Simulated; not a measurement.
**Simulated STM of Pd(110)-(1x2)-I, longbridge site**

Aim: Tersoff-Hamann images and vacuum spectra of Pd(110)-(1x2)-I, longbridge site.

Method: plane-wave DFT, r2SCAN, built-in PAW, in the first sound run; inputs show where later runs differ.

This is a report of a sequence of runs, with most program output left out.

**1. Starting point**

The cell holds 11 atoms: 10 Pd and 1 I. Cell: a = 7.780 Å, b = 2.751 Å, c = 24.564 Å, α = 90.0°, β = 90.0°, γ = 90.0°. Vacuum lies along c.

**2. Relaxing the slab**

The structure is relaxed first, because levels and dipoles at a surface follow the positions of the outer atoms.

input.yaml

```yaml
crystal:
  lattice:
    - [7.78, 0.0, 0.0]
    - [0.0, 2.7506453788, 0.0]
    - [0.0, 0.0, 24.5639373585]
  atoms:
    - { symbol: Pd, position: [0.0, 0.0, 0.3460357302] }
    - { symbol: Pd, position: [0.5, 0.0, 0.3460357302] }
    - { symbol: Pd, position: [0.25, 0.5, 0.402025235] }
    - { symbol: Pd, position: [0.75, 0.5, 0.402025235] }
    - { symbol: Pd, position: [0.0, 0.0, 0.4580147398] }
    - { symbol: Pd, position: [0.5, 0.0, 0.4580147398] }
    - { symbol: Pd, position: [0.25, 0.5, 0.5140042447] }
    - { symbol: Pd, position: [0.75, 0.5, 0.5140042447] }
    - { symbol: Pd, position: [0.0, 0.0, 0.5699937495] }
    - { symbol: Pd, position: [0.5, 0.0, 0.5699937495] }
    - { symbol: I, position: [0.25, 0.0, 0.6539642698] }
kpoints:
  mp_grid: { grid: [4, 10, 1] }
hamiltonian:
  xc: r2scan
scf:
  occupations: { method: fermi_dirac, width: 0.1 }
  convergence: { dr2_threshold: 1.0e-08 }
efield:
  axis: 3
  dipole_correction: true
  ramp_position: 0.97
  ramp_width: 0.06
relax:
  f_tol: 0.015
  max_steps: 90
  constraints: [{ sites: [0, 1, 2, 3] }]
output:
  write_potential: true
  write_density: true
  volumetric_format: npy
```

Command:

```console
$ dft run input.yaml --threads 4 --pin off --max-ram 12288MiB --backend cpu --events-out ev --progress --plain --runs-dir out
```

Wall time 7.1 min (4 threads of Arm Neoverse V1, shared host); peak memory 3.4 GiB; 28 min of CPU time.

The steps of the relaxation:

```
step  energy less that of the first step (eV)  largest force component (eV/Å)
   1                                   0.0000                          0.5065
   2                                  -0.0453                          0.2017
   3                                  -0.0507                          0.0270
   4                                  -0.0509                          0.0031
```

Forces are held to the 4 operations that the run works with; a distortion that breaks them can't arise in this run.

The atoms that moved most (Å):

```
atom      dx     dy      dz  length
 Pd8   0.000  0.000   0.134   0.134
 I11   0.000  0.000  -0.066   0.066
 Pd9   0.043  0.000   0.038   0.058
Pd10  -0.043  0.000   0.038   0.058
 Pd6   0.035  0.000   0.016   0.039
 Pd5  -0.035  0.000   0.016   0.039
 Pd7   0.000  0.000  -0.020   0.020
```

Final coordinates:

```cif
data_structure
_symmetry_space_group_name_H-M 'P 1'
_symmetry_Int_Tables_number 1
_cell_length_a 7.7800
_cell_length_b 2.7506
_cell_length_c 24.5639
_cell_angle_alpha 90.000
_cell_angle_beta 90.000
_cell_angle_gamma 90.000
_cell_volume 525.67
loop_
_atom_site_label
_atom_site_type_symbol
_atom_site_fract_x
_atom_site_fract_y
_atom_site_fract_z
_atom_site_occupancy
Pd1 Pd 0.00000 0.00000 0.34604 1
Pd2 Pd 0.50000 0.00000 0.34604 1
Pd3 Pd 0.25000 0.50000 0.40203 1
Pd4 Pd 0.75000 0.50000 0.40203 1
Pd5 Pd 0.99547 0.00000 0.45866 1
Pd6 Pd 0.50453 0.00000 0.45866 1
Pd7 Pd 0.25000 0.50000 0.51318 1
Pd8 Pd 0.75000 0.50000 0.51944 1
Pd9 Pd 0.00556 0.00000 0.57155 1
Pd10 Pd 0.49444 0.00000 0.57155 1
I11 I 0.25000 0.00000 0.65127 1
```

Numbers from this step:

| Quantity | Value |
| --- | --- |
| energy at zero smearing | -77381.2539 eV |
| work function, upper face | 4.323 eV |
| work function, lower face | 4.817 eV |
| dipole along the normal | 0.05849 e·Å |
| step between the vacuum levels | -0.4946 eV |

The relaxation took 4 steps and lowered the energy by 0.051 eV; the largest force on the free atoms ends at 0.0031 eV/Å.

The work function of the upper face is 4.32 eV.

**3. Images and spectra**

This step: plane-wave DFT, r2SCAN, built-in PAW; Tersoff-Hamann images.

In the Tersoff-Hamann model the current follows the density of the states between the Fermi level and the bias, at the tip's place. That density is a faint tail, so the mesh is dense, empty bands are added and converged tightly, and narrow windows give the spectrum.

input.yaml

```yaml
crystal:
  lattice:
    - [7.78, 0.0, 0.0]
    - [0.0, 2.7506453788, 0.0]
    - [0.0, 0.0, 24.5639373585]
  atoms:
    - { symbol: Pd, position: [0.0, 0.0, 0.3460357302] }
    - { symbol: Pd, position: [0.5, 0.0, 0.3460357302] }
    - { symbol: Pd, position: [0.25, 0.5, 0.402025235] }
    - { symbol: Pd, position: [0.75, 0.5, 0.402025235] }
    - { symbol: Pd, position: [-0.0045266078, 0.0, 0.4586588594] }
    - { symbol: Pd, position: [0.5045266078, 0.0, 0.4586588594] }
    - { symbol: Pd, position: [0.25, 0.5, 0.5131799931] }
    - { symbol: Pd, position: [0.75, 0.5, 0.5194439767] }
    - { symbol: Pd, position: [0.0055647381, 0.0, 0.5715463396] }
    - { symbol: Pd, position: [0.4944352619, 0.0, 0.5715463396] }
    - { symbol: I, position: [0.25, 0.0, 0.6512670845] }
kpoints:
  mp_grid: { grid: [8, 22, 1] }
hamiltonian:
  xc: r2scan
scf:
  occupations: { method: fermi_dirac, width: 0.05 }
  convergence: { dr2_threshold: 1.0e-09 }
  n_extra_bands: 23
efield:
  axis: 3
  dipole_correction: true
  ramp_position: 0.97
  ramp_width: 0.06
output:
  band_densities:
    - { e_range: [-0.3, 0] }
    - { e_range: [-1.0, 0] }
    - { e_range: [-2.0, 0] }
    - { e_range: [0, 0.3] }
    - { e_range: [0, 1.0] }
    - { e_range: [0, 2.0] }
    - { e_range: [-2.0, -1.8] }
    - { e_range: [-1.8, -1.6] }
    - { e_range: [-1.6, -1.4] }
    - { e_range: [-1.4, -1.2] }
    - { e_range: [-1.2, -1.0] }
    - { e_range: [-1.0, -0.8] }
    - { e_range: [-0.8, -0.6] }
    - { e_range: [-0.6, -0.4] }
    - { e_range: [-0.4, -0.2] }
    - { e_range: [-0.2, 0.0] }
    - { e_range: [0.0, 0.2] }
    - { e_range: [0.2, 0.4] }
    - { e_range: [0.4, 0.6] }
    - { e_range: [0.6, 0.8] }
    - { e_range: [0.8, 1.0] }
    - { e_range: [1.0, 1.2] }
    - { e_range: [1.2, 1.4] }
    - { e_range: [1.4, 1.6] }
    - { e_range: [1.6, 1.8] }
    - { e_range: [1.8, 2.0] }
  band_residual_tolerance: 0.0001
  dos: { projected: true, e_range: [-5, 4] }
  write_potential: true
  write_density: true
  volumetric_format: npy
```

It took 10 min on 4 threads; peak memory 5.9 GiB; 40 min of CPU time.

This step gave:

```yaml
energy_at_zero_smearing: -77381.1835 eV
work_function_upper_face: 4.266 eV
work_function_lower_face: 4.833 eV
dipole_along_the_normal: 0.06706 e·Å
decay_constant_at_minus_0p3_v: 1.237 Å⁻¹
decay_constant_at_minus_1_v: 1.246 Å⁻¹
decay_constant_at_minus_2_v: 1.283 Å⁻¹
decay_constant_at_plus_0p3_v: 1.238 Å⁻¹
decay_constant_at_plus_1_v: 1.119 Å⁻¹
decay_constant_at_plus_2_v: 0.9824 Å⁻¹
step_between_the_vacuum_levels: -0.5670 eV
```

Tip height over the top atom over a1 and a2. Constant current at the density 5.669e-06 e/Å^3, sample bias +1 V.

Ten even steps from '0' (3.13 Å) to '9' (4.37 Å):
```
678899999999887654321000012345
678899999999887654321000012345
678899999999887654321000012345
677899999999877654311000011345
677899999999877654211000011245
677889999998877654211000011245
667889999998876653210000001235
567889999998876543210000001234
567889999998876543210000001234
567889999998876543210000001234
567889999998876543210000001234
567889999998876543210000001234
567889999998876543210000001234
567889999998876543210000001234
567889999998876543210000001234
567889999998876543210000001234
667889999998876653210000001235
677889999998877654211000011245
677899999999877654211000011245
677899999999877654311000011345
678899999999887654321000012345
678899999999887654321000012345
678899999999887654321000012345
678899999999887654321000012345
```
Columns: a1 from 0 to 0.967; rows upwards: a2 from 0 to 0.958.

Tip height over the top atom over a1 and a2. Constant current at the density 2.231e-05 e/Å^3, sample bias +2 V.

Ten even steps from '_' (2.91 Å) to '@' (4.39 Å):
```
**##%%%%@@@@@@@@@@@@@@@@%%%%##**++==--::..________..::--==++
**##%%%%@@@@@@@@@@@@@@@@%%%%##**++==--::..________..::--==++
**##%%%%@@@@@@@@@@@@@@@@%%%%##**++==--::..________..::--==++
**##%%%%@@@@@@@@@@@@@@@@%%%%##**++==--::..________..::--==++
**##%%%%@@@@@@@@@@@@@@@@%%%%##**++==--::..________..::--==++
**##%%%%@@@@@@@@@@@@@@@@%%%%##**++==--::..________..::--==++
**##%%%%@@@@@@@@@@@@@@@@%%%%##**++==--::..________..::--==++
**##%%%%@@@@@@@@@@@@@@@@%%%%##**++==--::..________..::--==++
**##%%%%@@@@@@@@@@@@@@@@%%%%##**++==--::..________..::--==++
**##%%%%@@@@@@@@@@@@@@@@%%%%##**++==--::..________..::--==++
**##%%%%@@@@@@@@@@@@@@@@%%%%##**++==--::..________..::--==++
**##%%%%@@@@@@@@@@@@@@@@%%%%##**++==--::..________..::--==++
**##%%%%@@@@@@@@@@@@@@@@%%%%##**++==--::..________..::--==++
**##%%%%@@@@@@@@@@@@@@@@%%%%##**++==--::..________..::--==++
**##%%%%@@@@@@@@@@@@@@@@%%%%##**++==--::..________..::--==++
**##%%%%@@@@@@@@@@@@@@@@%%%%##**++==--::..________..::--==++
**##%%%%@@@@@@@@@@@@@@@@%%%%##**++==--::..________..::--==++
**##%%%%@@@@@@@@@@@@@@@@%%%%##**++==--::..________..::--==++
**##%%%%@@@@@@@@@@@@@@@@%%%%##**++==--::..________..::--==++
**##%%%%@@@@@@@@@@@@@@@@%%%%##**++==--::..________..::--==++
**##%%%%@@@@@@@@@@@@@@@@%%%%##**++==--::..________..::--==++
**##%%%%@@@@@@@@@@@@@@@@%%%%##**++==--::..________..::--==++
**##%%%%@@@@@@@@@@@@@@@@%%%%##**++==--::..________..::--==++
**##%%%%@@@@@@@@@@@@@@@@%%%%##**++==--::..________..::--==++
```
Columns: a1 from 0 to 0.967; rows upwards: a2 from 0 to 0.958.

Tip height over the top atom over a1 and a2. Constant current at the density 4.616e-06 e/Å^3, sample bias -1 V.

Values in Å, 12 rows by 16 columns, each cell a mean:
```
3.96 4.15 4.27 4.34 4.35 4.31 4.22 4.07 3.84 3.55 3.21 2.92 2.84 3.04 3.37 3.69
3.95 4.14 4.26 4.33 4.35 4.31 4.21 4.06 3.83 3.54 3.20 2.91 2.83 3.03 3.36 3.69
3.94 4.12 4.25 4.32 4.33 4.29 4.20 4.05 3.82 3.53 3.19 2.90 2.82 3.02 3.35 3.67
3.92 4.11 4.24 4.31 4.32 4.28 4.19 4.03 3.80 3.51 3.17 2.89 2.81 3.00 3.33 3.66
3.91 4.10 4.22 4.29 4.31 4.27 4.17 4.02 3.79 3.50 3.16 2.88 2.80 2.99 3.32 3.64
3.90 4.09 4.22 4.29 4.30 4.26 4.17 4.01 3.78 3.49 3.16 2.87 2.80 2.99 3.31 3.64
3.91 4.09 4.22 4.29 4.30 4.26 4.17 4.01 3.79 3.49 3.16 2.87 2.80 2.99 3.32 3.64
3.92 4.10 4.23 4.30 4.31 4.27 4.18 4.02 3.80 3.51 3.17 2.88 2.81 3.00 3.33 3.65
3.93 4.12 4.24 4.31 4.33 4.29 4.19 4.04 3.81 3.52 3.18 2.89 2.82 3.01 3.34 3.66
3.94 4.13 4.26 4.33 4.34 4.30 4.21 4.05 3.83 3.54 3.20 2.91 2.83 3.02 3.36 3.68
3.96 4.14 4.27 4.34 4.35 4.31 4.22 4.06 3.84 3.55 3.21 2.92 2.84 3.04 3.37 3.69
3.96 4.15 4.27 4.34 4.36 4.32 4.22 4.07 3.84 3.55 3.21 2.92 2.84 3.04 3.37 3.70
```
Columns: a1 from 0 to 0.967; rows upwards: a2 from 0 to 0.958.

Tip height over the top atom over a1 and a2. Constant current at the density 6.474e-06 e/Å^3, sample bias -2 V.

Ten even steps from '0' (2.78 Å) to '9' (4.36 Å):
```
778899999999887765421000012456
778899999999887765421000012456
778899999999887765321000012356
678899999999887665321000012356
678899999999887665321000012356
678899999999887654321000012345
678899999999887654321000012345
678899999999887654321000012345
678899999999887654321000012345
678899999999887654321000012345
678899999999887654321000012345
678899999999887654321000012345
678899999999887654321000012345
678899999999887654321000012345
678899999999887654321000012345
678899999999887654321000012345
678899999999887654321000012345
678899999999887654321000012345
678899999999887665321000012356
678899999999887665321000012356
778899999999887765321000012356
778899999999887765421000012456
778899999999887765421000012456
778899999999887765421000012456
```
Columns: a1 from 0 to 0.967; rows upwards: a2 from 0 to 0.958.

Density over a1 and a2. Constant height 4 Å over the top atom, sample bias -2 V.

Ten even steps from '0' (0.06 × 1e-5 e/Å³) to '9' (1.75 × 1e-5 e/Å³):
```
234678999987643211000000000011
234678999987643211000000000011
234578999987543211000000000011
234578999987543211000000000011
234568899886543211000000000011
234567899876543211000000000011
234567888876543211000000000011
234567888876543211000000000011
234567788776543211000000000011
234567788776543211000000000011
234567788776543211000000000011
234567788776543211000000000011
234567788776543211000000000011
234567788776543211000000000011
234567788776543211000000000011
234567888876543211000000000011
234567888876543211000000000011
234567899876543211000000000011
234568899886543211000000000011
234578999987543211000000000011
234578999987543211000000000011
234678999987643211000000000011
234678999987643211000000000011
234678999987643211000000000011
```
Columns: a1 from 0 to 0.967; rows upwards: a2 from 0 to 0.958.

Local density of states 4 A over the top atom against energy, zero at the Fermi level; values in e/(Å³ eV):

```csv
energy (eV),mean over the cell,over I (atom 11),over Pd (atom 9)
-1.90,1.5e-6,4.3e-6,1.1e-6
-1.70,2.4e-6,6.4e-6,1.8e-6
-1.50,1.7e-6,5.3e-6,1.3e-6
-1.30,1.5e-6,5.0e-6,1.2e-6
-1.10,2.2e-6,6.6e-6,1.5e-6
-0.90,1.2e-6,3.6e-6,8.1e-7
-0.70,3.0e-6,6.8e-6,2.6e-6
-0.50,4.9e-6,1.2e-5,4.2e-6
-0.30,7.4e-6,2.1e-5,5.7e-6
-0.10,6.5e-6,1.8e-5,5.2e-6
0.10,4.8e-6,1.4e-5,3.8e-6
0.30,3.3e-6,1.1e-5,2.8e-6
0.50,3.4e-6,9.3e-6,2.8e-6
0.70,7.6e-6,1.6e-5,6.5e-6
0.90,9.3e-6,2.1e-5,8.4e-6
1.10,1.2e-5,2.3e-5,1.1e-5
1.30,1.4e-5,3.1e-5,1.2e-5
1.50,1.3e-5,2.7e-5,1.2e-5
1.70,3.1e-5,7.1e-5,2.5e-5
1.90,1.4e-5,3.2e-5,1.1e-5
```

States from -1 to 0 eV. Table of planar mean of the window's density by height over the top atom:

| height over the top atom (Å) | planar mean of the window's density (e/Å³) |
| --- | --- |
| 1.50 | 0.00222 |
| 1.75 | 0.00124 |
| 2.00 | 6.8e-4 |
| 2.25 | 3.7e-4 |
| 2.50 | 2.0e-4 |
| 2.75 | 1.1e-4 |
| 3.00 | 5.6e-5 |
| 3.25 | 3.0e-5 |
| 3.50 | 1.6e-5 |
| 3.75 | 8.6e-6 |
| 4.00 | 4.6e-6 |
| 4.25 | 2.5e-6 |
| 4.50 | 1.3e-6 |
| 4.75 | 7.2e-7 |
| 5.00 | 3.9e-7 |
| 5.25 | 2.1e-7 |
| 5.50 | 1.1e-7 |
| 5.75 | 6.2e-8 |
| 6.00 | 3.4e-8 |
| 6.25 | 1.8e-8 |
| 6.50 | 9.9e-9 |
| 6.75 | 5.4e-9 |
| 7.00 | 2.9e-9 |

Projected DOS per atom over height of the atomic layer and energy from the Fermi level. Layers: Pd2 Pd2 Pd2 Pd2 Pd2 I from below.

Ten even steps from '_' (0.01 states/eV) to '@' (3.03 states/eV), each cell a mean:
```
__________..
__________..
____________
____________
____________
____________
____________
__________..
____________
++++++++--..
@@##**##++..
%%**==##**__
%%++******..
@@==++==%%..
##++++++##..
%%##%%##%%..
++**++****..
**%%==####::
::========..
::**##++==--
..++@@++--::
__--**++::--
```
Columns: height of the atomic layer (Å) from 8.5 to 16.0 (not evenly spaced); rows upwards: energy from the Fermi level (eV) from -4.97 to 3.92.

Band density in the ca plane at fractional y = 0.000, with atoms of Pd and I within 0.2 Å of it.

Values in Å⁻³, 11 rows by 16 columns, each cell a mean:
```
0.05 0.26 0.06 0.09 0.28 0.03 0.10 0.13 0.01 0.00 0.00 0.00 0.00 0.00 0.00 0.00
0.01 0.02 0.00 0.01 0.03 0.00 0.01 0.01 0.00 0.00 0.00 0.00 0.00 0.00 0.00 0.00
0.00 0.00 0.00 0.00 0.00 0.00 0.00 0.00 0.00 0.00 0.00 0.00 0.00 0.00 0.00 0.00
0.01 0.01 0.00 0.00 0.01 0.00 0.00 0.01 0.00 0.00 0.00 0.00 0.00 0.00 0.00 0.00
0.04 0.18 0.04 0.06 0.20 0.02 0.07 0.10 0.01 0.00 0.00 0.00 0.00 0.00 0.00 0.00
0.07 0.38 0.13 0.13 0.40 0.06 0.15 0.24 0.01 0.00 0.00 0.00 0.00 0.00 0.00 0.00
0.02 0.10 0.02 0.02 0.09 0.01 0.04 0.07 0.01 0.01 0.00 0.00 0.00 0.00 0.00 0.00
0.00 0.01 0.00 0.00 0.00 0.00 0.00 0.00 0.01 0.01 0.01 0.00 0.00 0.00 0.00 0.00
0.00 0.00 0.00 0.00 0.00 0.00 0.00 0.00 0.01 0.01 0.01 0.00 0.00 0.00 0.00 0.00
0.01 0.06 0.01 0.01 0.05 0.01 0.02 0.03 0.01 0.01 0.00 0.00 0.00 0.00 0.00 0.00
0.06 0.34 0.12 0.10 0.35 0.05 0.13 0.23 0.01 0.00 0.00 0.00 0.00 0.00 0.00 0.00
```
Columns run along c (16.0 Å, from fractional 0.29 to 0.94 of the cell), rows up along a (7.8 Å). Atoms in or near the plane, at fractional coordinates: Pd at (0.35, 0.00), Pd at (0.35, 0.50), Pd at (0.46, 0.00), Pd at (0.46, 0.50), Pd at (0.57, 0.01), Pd at (0.57, 0.49), I at (0.65, 0.25).

(Continued in part 2 of 2.)

[Logs are printed without paths, hosts, clocks, repeated set-up lines and the standing remarks that a program may print on its own settings, such as how far it seeks lower states.]

[Hosts, paths, dates, database ids (printed as entryN), source tags and the programs' standing remarks are cut or masked in the printed files.]
